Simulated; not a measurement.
**Simulated STM of Ir(100)-p(2x2)-P, hollow site**

Wanted: filled- and empty-state images of Ir(100)-p(2x2)-P, hollow site.

Method: plane-wave DFT, PBE, built-in PAW, in the first sound run; inputs show where later runs differ.

### Step 1. The structure

The cell holds 17 atoms: 16 Ir and 1 P. Its edges and angles: a = 5.431 Å, b = 5.431 Å, c = 24.406 Å, α = 90.0°, β = 90.0°, γ = 90.0°. Vacuum lies along c.

### Step 2. Relaxation

The structure is relaxed first, because levels and dipoles at a surface follow the positions of the outer atoms.

Contents of input.yaml:

```yaml
crystal:
  lattice:
    - [5.4305800795, 0.0, 0.0]
    - [0.0, 5.4305800795, 0.0]
    - [0.0, 0.0, 24.406212623]
  atoms:
    - { symbol: Ir, position: [0.25, 0.25, 0.3482719802] }
    - { symbol: Ir, position: [0.25, 0.75, 0.3482719802] }
    - { symbol: Ir, position: [0.75, 0.25, 0.3482719802] }
    - { symbol: Ir, position: [0.75, 0.75, 0.3482719802] }
    - { symbol: Ir, position: [0.0, 0.0, 0.4269404746] }
    - { symbol: Ir, position: [0.0, 0.5, 0.4269404746] }
    - { symbol: Ir, position: [0.5, 0.0, 0.4269404746] }
    - { symbol: Ir, position: [0.5, 0.5, 0.4269404746] }
    - { symbol: Ir, position: [0.25, 0.25, 0.5056089689] }
    - { symbol: Ir, position: [0.25, 0.75, 0.5056089689] }
    - { symbol: Ir, position: [0.75, 0.25, 0.5056089689] }
    - { symbol: Ir, position: [0.75, 0.75, 0.5056089689] }
    - { symbol: Ir, position: [0.0, 0.0, 0.5842774633] }
    - { symbol: Ir, position: [0.0, 0.5, 0.5842774633] }
    - { symbol: Ir, position: [0.5, 0.0, 0.5842774633] }
    - { symbol: Ir, position: [0.5, 0.5, 0.5842774633] }
    - { symbol: P, position: [0.25, 0.25, 0.6517280198] }
kpoints:
  mp_grid: { grid: [5, 5, 1] }
hamiltonian:
  xc: pbe
scf:
  occupations: { method: fermi_dirac, width: 0.1 }
  convergence: { dr2_threshold: 1.0e-08 }
efield:
  axis: 3
  dipole_correction: true
  ramp_position: 0.97
  ramp_width: 0.06
relax:
  f_tol: 0.015
  max_steps: 90
  constraints: [{ sites: [0, 1, 2, 3, 4, 5, 6, 7] }]
output:
  write_potential: true
  write_density: true
  volumetric_format: npy
```

Run with:

```console
> dft run input.yaml --threads 4 --pin off --max-ram 12288MiB --backend cpu --events-out ev --progress --plain --runs-dir out
```

Numbers of over 12 decimals in the logs are rounded to 6 here.

Output:

```text
Engine: dft, aarch64-unknown-linux-gnu
Pseudopotentials: kind: paw
Pseudopotential: Ir, paw, valence charge 17, recommended cutoff 420 eV (normal), Ir.paw
Pseudopotential: P, paw, valence charge 5, recommended cutoff 420 eV (normal), P.paw
Functional definition: PBE
  parameter kappa = 0.804
  parameter beta = 0.066725
  exchange = pbe_x(kappa = kappa, mu = beta*pi^2/3)
  correlation = pbe_c(beta = beta)
Crystal: 17 atoms, lattice volume = 719.768 Å³
Basis set: ecut = 420 eV, 14021 PW (Γ), exchange–correlation on 80×80×360 points (8 copies of the dense FFT grid, shifted against one another)
Bands: 167, of which v1, the nominal top of the filled ones, is band 139 counted from 1 (138 counted from 0)
Symmetry: 8 space group operations
Space group: P4mm (ITA 99), of the structure as read, at distance tolerance 9.0e-5 Å
k-points: 6 of 25
Non-local potential: Ir, projectors of the file, l = 0: 3, l = 1: 2, l = 2: 2, l = 3: 1
Non-local potential: P, projectors of the file, l = 0: 2, l = 1: 2, l = 2: 2
PAW form: soft (Blöchl's): semilocal exchange-correlation on the pseudo side does not see the compensation charge
PAW one-centre angular grid: Ir, 590 points (default); XC on 64 Gauss nodes
PAW one-centre angular grid: P, 110 points (default); XC on 64 Gauss nodes
Initial density: superposition of atomic densities (neutral atoms: chi_scale 0, normalization atom), corrected by the library's trained network
Initial wavefunctions: pseudopotential atomic-orbital guess
Functional: x = pbe(κ = 0.804, μ = 0.219515), c = pbe(β = 0.066725)
SCF iter   1: F=—  HF=-191712.944309 eV  |F-HF|=—  |Δ(HF+E_count)|=         —  Δρ=8.67e-3  dr2=6.79e0  ethr=1.77e-3  p=0.074 e·Å  D=1.86e-2 V/Å  ΔV_dip=-0.45 eV  dr2_dipole=1.81e0  V_vac-E_F(+/−)=4.81/5.27 eV  ⟨swp⟩=8.5  Hψ=4327  notcnv=0  defer=21
efield: sawtooth ramp at fractional position 0.9700 (set: `efield.ramp_position`, or a place that a band, a saddle search or an elastic batch's reference lends), width 0.0600; the density the first Hamiltonian is built on has a dipole p = 0.074 e·Å; the dipole correction subtracts the counter field D = 1.86e-2 V/Å, which shifts the + side's vacuum level by -0.45 eV against the − side's; the planar-averaged density in the ramp window peaks in size at 7.1e-6 e/Å³
preconditioner: auto → LDOS  [metal: Δε(μ)=0.021 eV  Ē_g=6.058 eV  σ=0.100 eV  W_gap=0.05  n_scr=134 (ndim 8)  ℏωp=16.9 eV  f_vac=0.594  D(μ)=20.92/eV (n_scr^D=128)  β→1.0]
SCF iter   2: F=—  HF=-191712.808225 eV  |F-HF|=—  |Δ(HF+E_count)|=   1.36e-1  Δρ=3.35e-3  dr2=1.50e-1  ethr=1.77e-3  p=0.018 e·Å  D=4.48e-3 V/Å  ΔV_dip=-0.11 eV  dr2_dipole=3.88e-3  V_vac-E_F(+/−)=5.35/5.46 eV  ⟨swp⟩=2.0  Hψ=1212  notcnv=0  defer=35
SCF iter   3: F=—  HF=-191712.805043 eV  |F-HF|=—  |Δ(HF+E_count)|=   3.18e-3  Δρ=2.26e-3  dr2=1.05e-1  ethr=5.42e-5  p=0.021 e·Å  D=5.20e-3 V/Å  ΔV_dip=-0.13 eV  dr2_dipole=2.04e-3  V_vac-E_F(+/−)=5.31/5.44 eV  ⟨swp⟩=3.0  Hψ=2081  notcnv=0  defer=35
SCF iter   4: F=—  HF=-191712.786360 eV  |F-HF|=—  |Δ(HF+E_count)|=   1.87e-2  Δρ=3.77e-4  dr2=2.03e-3  ethr=3.78e-5  p=0.022 e·Å  D=5.61e-3 V/Å  ΔV_dip=-0.14 eV  dr2_dipole=1.68e-5  V_vac-E_F(+/−)=5.35/5.49 eV  ⟨swp⟩=2.0  Hψ=1420  notcnv=0  defer=35
SCF iter   5: F=—  HF=-191712.786190 eV  |F-HF|=—  |Δ(HF+E_count)|=   1.69e-4  Δρ=1.34e-4  dr2=3.30e-4  ethr=7.35e-7  p=0.024 e·Å  D=6.09e-3 V/Å  ΔV_dip=-0.15 eV  dr2_dipole=6.12e-6  V_vac-E_F(+/−)=5.35/5.50 eV  ⟨swp⟩=3.0  Hψ=1905  notcnv=0  defer=35
SCF iter   6: F=—  HF=-191712.786249 eV  |F-HF|=—  |Δ(HF+E_count)|=   5.82e-5  Δρ=5.92e-5  dr2=7.65e-5  ethr=1.19e-7  p=0.026 e·Å  D=6.53e-3 V/Å  ΔV_dip=-0.16 eV  dr2_dipole=2.03e-7  V_vac-E_F(+/−)=5.35/5.51 eV  ⟨swp⟩=2.0  Hψ=1414  notcnv=0  defer=35
SCF iter   7: F=—  HF=-191712.786228 eV  |F-HF|=—  |Δ(HF+E_count)|=   2.09e-5  Δρ=2.28e-5  dr2=6.62e-6  ethr=2.76e-8  p=0.027 e·Å  D=6.75e-3 V/Å  ΔV_dip=-0.16 eV  dr2_dipole=1.30e-8  V_vac-E_F(+/−)=5.35/5.52 eV  ⟨swp⟩=2.2  Hψ=1428  notcnv=0  defer=35
SCF iter   8: F=—  HF=-191712.786401 eV  |F-HF|=—  |Δ(HF+E_count)|=   1.74e-4  Δρ=9.27e-6  dr2=1.04e-6  ethr=2.39e-9  p=0.027 e·Å  D=6.81e-3 V/Å  ΔV_dip=-0.17 eV  dr2_dipole=1.26e-8  V_vac-E_F(+/−)=5.35/5.52 eV  ⟨swp⟩=3.0  Hψ=1923  notcnv=0  defer=35
SCF iter   9: F=—  HF=-191712.786403 eV  |F-HF|=—  |Δ(HF+E_count)|=   1.73e-6  Δρ=3.57e-6  dr2=1.06e-7  ethr=3.74e-10  p=0.027 e·Å  D=6.84e-3 V/Å  ΔV_dip=-0.17 eV  dr2_dipole=1.14e-9  V_vac-E_F(+/−)=5.35/5.52 eV  ⟨swp⟩=2.0  Hψ=1407  notcnv=0  defer=35
SCF iter  10: F=—  HF=-191712.786404 eV  |F-HF|=—  |Δ(HF+E_count)|=   5.14e-7  Δρ=9.81e-7  dr2=1.26e-8  ethr=3.82e-11  p=0.027 e·Å  D=6.84e-3 V/Å  ΔV_dip=-0.17 eV  dr2_dipole=2.27e-10  V_vac-E_F(+/−)=5.35/5.52 eV  ⟨swp⟩=2.7  Hψ=1821  notcnv=0  defer=35
SCF iter  11: F=-191712.786404 eV  HF=-191712.786404 eV  |F-HF|=1.44e-8  |Δ(HF+E_count)|=   3.76e-8  Δρ=3.23e-7  dr2=6.94e-10  ethr=3.61e-12  p=0.027 e·Å  D=6.85e-3 V/Å  ΔV_dip=-0.17 eV  dr2_dipole=4.14e-12  V_vac-E_F(+/−)=5.35/5.52 eV  ⟨swp⟩=9.7  Hψ=6684  notcnv=0
SCF 1 converged in 11 iterations: F = -191712.786404 eV  dr2 = 6.94e-10
  greatest PAW one-centre occupation: 1.000 electrons in one spin orbital (limit 2), on the Ir atom at site 10 (counted from 0), in its partial waves of l = 0
relax step   1: F+E_penalty+E_count = -191712.78640358 eV  Δ(F+E_penalty+E_count) = +0.000e0 eV  max|allowed force component| = 2.304e0 eV/Å  Δτ_max = 0.0000 Å  (11 SCF iters, accepted)
Initial density: handed on by an earlier stage of this run
Initial wavefunctions: those handed on with the density
iter 1 solved again at ethr=4.37e-5 eV; its pass at ethr=3.10e-3 eV (dr2=1.21e-1 eV) is discarded
SCF iter   1: F=—  HF=-191713.092347 eV  |F-HF|=—  |Δ(HF+E_count)|=         —  Δρ=4.22e-3  dr2=1.51e-1  ethr=4.37e-5  p=0.027 e·Å  D=6.85e-3 V/Å  ΔV_dip=-0.17 eV  dr2_dipole=2.58e-2  V_vac-E_F(+/−)=5.35/5.52 eV  ⟨swp⟩=3.0  Hψ=3753  notcnv=0  defer=32
efield: sawtooth ramp at fractional position 0.9700 (set: `efield.ramp_position`, or a place that a band, a saddle search or an elastic batch's reference lends), width 0.0600; the density the first Hamiltonian is built on has a dipole p = 0.027 e·Å; the dipole correction subtracts the counter field D = 6.85e-3 V/Å, which shifts the + side's vacuum level by -0.17 eV against the − side's; the planar-averaged density in the ramp window peaks in size at 3.5e-6 e/Å³
[...]
relax step   4: F+E_penalty+E_count = -191713.14245595 eV  Δ(F+E_penalty+E_count) = -7.546e-3 eV  max|allowed force component| = 3.805e-2 eV/Å  Δτ_max = 0.0170 Å  (8 SCF iters, accepted)
[...]
relax step   5: F+E_penalty+E_count = -191713.14261551 eV  Δ(F+E_penalty+E_count) = -1.596e-4 eV  max|allowed force component| = 3.328e-2 eV/Å  Δτ_max = 0.0149 Å  (7 SCF iters, accepted)
SCF iter   1: F=—  HF=-191713.142908 eV  |F-HF|=—  |Δ(HF+E_count)|=         —  Δρ=1.82e-4  dr2=7.76e-4  ethr=8.74e-7  p=0.026 e·Å  D=6.64e-3 V/Å  ΔV_dip=-0.16 eV  dr2_dipole=2.34e-4  V_vac-E_F(+/−)=5.35/5.51 eV  ⟨swp⟩=3.0  Hψ=2103  notcnv=0  defer=30
efield: sawtooth ramp at fractional position 0.9700 (set: `efield.ramp_position`, or a place that a band, a saddle search or an elastic batch's reference lends), width 0.0600; the density the first Hamiltonian is built on has a dipole p = 0.026 e·Å; the dipole correction subtracts the counter field D = 6.64e-3 V/Å, which shifts the + side's vacuum level by -0.16 eV against the − side's; the planar-averaged density in the ramp window peaks in size at 2.0e-6 e/Å³
preconditioner: auto → LDOS  [metal: Δε(μ)=0.041 eV  Ē_g=6.186 eV  σ=0.100 eV  W_gap=0.10  n_scr=134 (ndim 8)  ℏωp=16.9 eV  f_vac=0.597  D(μ)=19.82/eV (n_scr^D=120)  β→1.0]
SCF iter   2: F=—  HF=-191713.142924 eV  |F-HF|=—  |Δ(HF+E_count)|=   1.59e-5  Δρ=1.11e-4  dr2=2.48e-4  ethr=2.80e-7  p=0.026 e·Å  D=6.64e-3 V/Å  ΔV_dip=-0.16 eV  dr2_dipole=5.74e-10  V_vac-E_F(+/−)=5.35/5.51 eV  ⟨swp⟩=2.0  Hψ=1598  notcnv=0  defer=30
SCF iter   3: F=—  HF=-191713.142877 eV  |F-HF|=—  |Δ(HF+E_count)|=   4.70e-5  Δρ=3.42e-5  dr2=3.54e-5  ethr=8.97e-8  p=0.026 e·Å  D=6.63e-3 V/Å  ΔV_dip=-0.16 eV  dr2_dipole=4.84e-6  V_vac-E_F(+/−)=5.35/5.51 eV  ⟨swp⟩=2.8  Hψ=1853  notcnv=0  defer=30
SCF iter   4: F=—  HF=-191713.142879 eV  |F-HF|=—  |Δ(HF+E_count)|=   2.12e-6  Δρ=9.21e-6  dr2=2.64e-6  ethr=1.28e-8  p=0.026 e·Å  D=6.64e-3 V/Å  ΔV_dip=-0.16 eV  dr2_dipole=5.22e-7  V_vac-E_F(+/−)=5.35/5.51 eV  ⟨swp⟩=2.5  Hψ=1598  notcnv=0  defer=30
SCF iter   5: F=—  HF=-191713.143050 eV  |F-HF|=—  |Δ(HF+E_count)|=   1.70e-4  Δρ=2.52e-6  dr2=1.36e-7  ethr=9.53e-10  p=0.026 e·Å  D=6.64e-3 V/Å  ΔV_dip=-0.16 eV  dr2_dipole=1.46e-8  V_vac-E_F(+/−)=5.35/5.51 eV  ⟨swp⟩=2.0  Hψ=1569  notcnv=0  defer=30
SCF iter   6: F=—  HF=-191713.143050 eV  |F-HF|=—  |Δ(HF+E_count)|=   1.22e-7  Δρ=1.12e-6  dr2=1.32e-8  ethr=4.89e-11  p=0.026 e·Å  D=6.64e-3 V/Å  ΔV_dip=-0.16 eV  dr2_dipole=6.55e-10  V_vac-E_F(+/−)=5.35/5.51 eV  ⟨swp⟩=3.2  Hψ=1839  notcnv=0  defer=30
SCF iter   7: F=-191713.143050 eV  HF=-191713.143050 eV  |F-HF|=7.65e-9  |Δ(HF+E_count)|=   5.96e-8  Δρ=2.68e-7  dr2=7.59e-10  ethr=3.61e-12  p=0.026 e·Å  D=6.64e-3 V/Å  ΔV_dip=-0.16 eV  dr2_dipole=2.23e-11  V_vac-E_F(+/−)=5.35/5.51 eV  ⟨swp⟩=9.7  Hψ=6712  notcnv=0
SCF 6 converged in 7 iterations: F = -191713.143050 eV  dr2 = 7.59e-10
relax step   6: F+E_penalty+E_count = -191713.14305008 eV  Δ(F+E_penalty+E_count) = -4.346e-4 eV  max|allowed force component| = 8.334e-4 eV/Å  Δτ_max = 0.0055 Å  (7 SCF iters, accepted)
NSCF: frozen V_eff on 6 k-points
the band table was solved once a step of the walk had ended and its energy, with any forces and stress, was formed, with the checks that follow a solve (4602 applications of the Hamiltonian). They found nothing against the state; the energy, forces and stress were not computed again (output.eigenvalues in the input reference)
WARN: The output density's exchange-correlation potential varies sharply where the density is thin. Do not read a vacuum level from v_tot or v_xc, or from such a field of the output density. On a cell that repeats whose density bears no net charge and no dipole along the vacuum's axis use v_es (v_loc + v_h of the components); under efield.dipole_correction with no amplitude use v_es + v_field, which holds any externa [...]
SCF converged after 7 iterations
Free energy (F): -191713.143050 eV
Harris-Foulkes:  -191713.143050 eV  (|F-HF|=7.65e-9)
Internal energy: -191712.486123 eV  (E = F + TS)
E sigma→0 (E₀):  -191712.814586 eV
Entropy (-TS):   -0.656927 eV (-38.643 meV/atom)
Fermi energy:    4.663677 eV
Dipole field:    D = 0.006636 V/Å  (p = 0.026398 e·Å, saw-weighted, corrected)
Work function:   Φ+ = 5.3482 eV   Φ− = 5.5102 eV
Levels:          The Fermi level and band energies are counted from a zero that moves with the ramp; work functions are not
--- Per-component energies (eV) ---
  E_band       = -6950.480002
  E_kinetic    = 10018.275222
  E_local      = -462144.801550  (includes V_loc(G=0)·N_el)
  E_nonlocal   = 1201.847445
  E_hartree    = 226266.878681
  E_xc         = -4334.163013
  E_vxc        = -4841.770080  (∫ρ·V_xc dr)
  E_paw        = -148144.693088  (= ΣΔE_a)
  E_vpaw       = -3719.137865  (= ΣTr[D̂ρ^β])
  E_aug_tail   = 0.000899  (compensation charges beyond the density's cutoff)
  E_efield     = 0.000088  (sawtooth field / dipole correction)
  E_vefield    = 1.344919  (∫n·V_field dr)
  E_ewald      = 185424.169193
  E_smearing   = -0.656927  (= −TS)
  E_closure    = -0.000000  (closes the sum)
  Σ components = -191713.143050   (vs F -191713.143050, Δ=0.00e0)
--- Forces (eV/Å), atoms counted from 1 ---
  atom   1  Ir     0.00000000     0.00000000     0.57936356
  atom   2  Ir     0.00000000     0.00000000     0.54302908
  atom   3  Ir     0.00000000     0.00000000     0.54302908
  atom   4  Ir     0.00000000     0.00000000     0.55876782
  atom   5  Ir     0.08289576     0.08289576    -0.55660296
  atom   6  Ir     0.08289576    -0.08289576    -0.55660296
  atom   7  Ir    -0.08289576     0.08289576    -0.55660296
  atom   8  Ir    -0.08289576    -0.08289576    -0.55660296
  atom   9  Ir     0.00000000     0.00000000    -0.00080290
  atom  10  Ir     0.00000000     0.00000000     0.00073660
  atom  11  Ir    -0.00000000     0.00000000     0.00073660
  atom  12  Ir     0.00000000     0.00000000    -0.00022592
  atom  13  Ir    -0.00008267    -0.00008267     0.00023773
  atom  14  Ir    -0.00008267     0.00008267     0.00023773
  atom  15  Ir     0.00008267    -0.00008267     0.00023773
  atom  16  Ir     0.00008267     0.00008267     0.00023773
  atom  17  P     -0.00000000     0.00000000     0.00083342
  max |Σ_I F_I| component: 6.42e-6 eV/Å
--- Band table (eV; the first three rows and the last of 6) ---
  k-point 0: bands = [... 135 lower, 5.0512, 5.1460, 5.2079, 5.2164, 5.2164, 5.3366, 5.3812, 5.4283, ... 24 higher]
  k-point 1: bands = [... 135 lower, 4.7906, 4.8960, 4.9234, 4.9953, 5.0533, 5.0569, 5.2234, 5.2352, ... 24 higher]
  k-point 2: bands = [... 135 lower, 4.4296, 4.5076, 4.6441, 4.7063, 4.7434, 4.8873, 4.9228, 5.2493, ... 24 higher]
  k-point 5: bands = [... 135 lower, 3.7399, 3.7792, 3.9466, 4.0299, 4.2908, 4.3028, 4.4449, 4.4689, ... 24 higher]
--- Relaxed structure (6 steps of the walk, 6 accepted, 0 SCFs on fresh bases) ---
  F+E_penalty+E_count = -191713.14305008 eV   max|allowed force component| = 8.334e-4 eV/Å
  atoms:
    - { symbol: Ir, position: [0.25, 0.25, 0.348272] }
    - { symbol: Ir, position: [0.25, 0.75, 0.348272] }
    - { symbol: Ir, position: [0.75, 0.25, 0.348272] }
    - { symbol: Ir, position: [0.75, 0.75, 0.348272] }
    - { symbol: Ir, position: [0.0, 0.0, 0.4269404746] }
    - { symbol: Ir, position: [0.0, 0.5, 0.4269404746] }
    - { symbol: Ir, position: [0.5, 0.0, 0.4269404746] }
    - { symbol: Ir, position: [0.5, 0.5, 0.4269404746] }
    - { symbol: Ir, position: [0.25, 0.25, 0.506801] }
    - { symbol: Ir, position: [0.25, 0.75, 0.507495] }
    - { symbol: Ir, position: [0.75, 0.25, 0.507495] }
    - { symbol: Ir, position: [0.75, 0.75, 0.505104] }
    - { symbol: Ir, position: [-0.00330475, -0.00330475, 0.585588] }
    - { symbol: Ir, position: [-0.00330475, 0.503305, 0.585588] }
    - { symbol: Ir, position: [0.503305, -0.00330475, 0.585588] }
    - { symbol: Ir, position: [0.503305, 0.503305, 0.585588] }
    - { symbol: P, position: [0.25, 0.25, 0.641186] }
```

It took 2.5 min on 4 threads of Arm Neoverse V1, shared host; peak memory 2.6 GiB.

Relaxation path:

| step | energy less that of the first step (eV) | largest force component (eV/Å) |
| --- | --- | --- |
| 1 | 0.0000 | 2.3045 |
| 2 | -0.2957 | 0.7315 |
| 3 | -0.3485 | 0.1919 |
| 4 | -0.3561 | 0.0381 |
| 5 | -0.3562 | 0.0333 |
| 6 | -0.3566 | 0.0008 |

Forces are held to the 8 operations that the run works with; a distortion that breaks them can't arise in this run.

The atoms that moved most (Å):

| atom | dx | dy | dz | length |
| --- | --- | --- | --- | --- |
| P17 | 0.000 | 0.000 | -0.257 | 0.257 |
| Ir11 | 0.000 | 0.000 | 0.046 | 0.046 |
| Ir10 | 0.000 | 0.000 | 0.046 | 0.046 |
| Ir13 | -0.018 | -0.018 | 0.032 | 0.041 |
| Ir15 | 0.018 | -0.018 | 0.032 | 0.041 |
| Ir14 | -0.018 | 0.018 | 0.032 | 0.041 |
| Ir16 | 0.018 | 0.018 | 0.032 | 0.041 |
| Ir9 | 0.000 | 0.000 | 0.029 | 0.029 |

This step gave:

```yaml
energy_at_zero_smearing: -191712.8146 eV
work_function_upper_face: 5.348 eV
work_function_lower_face: 5.510 eV
dipole_along_the_normal: 0.02640 e·Å
step_between_the_vacuum_levels: -0.1620 eV
```

The relaxation took 6 steps and lowered the energy by 0.36 eV; the largest force on the free atoms ends at 8.3e-4 eV/Å.

The work function of the upper face is 5.35 eV.

(Continued in part 2 of 3.)

[Logs are printed without paths, hosts, clocks, repeated set-up lines and the standing remarks that a program may print on its own settings, such as how far it seeks lower states.]

[Hosts, paths, dates, database ids (printed as entryN), source tags and the programs' standing remarks are cut or masked in the printed files.]
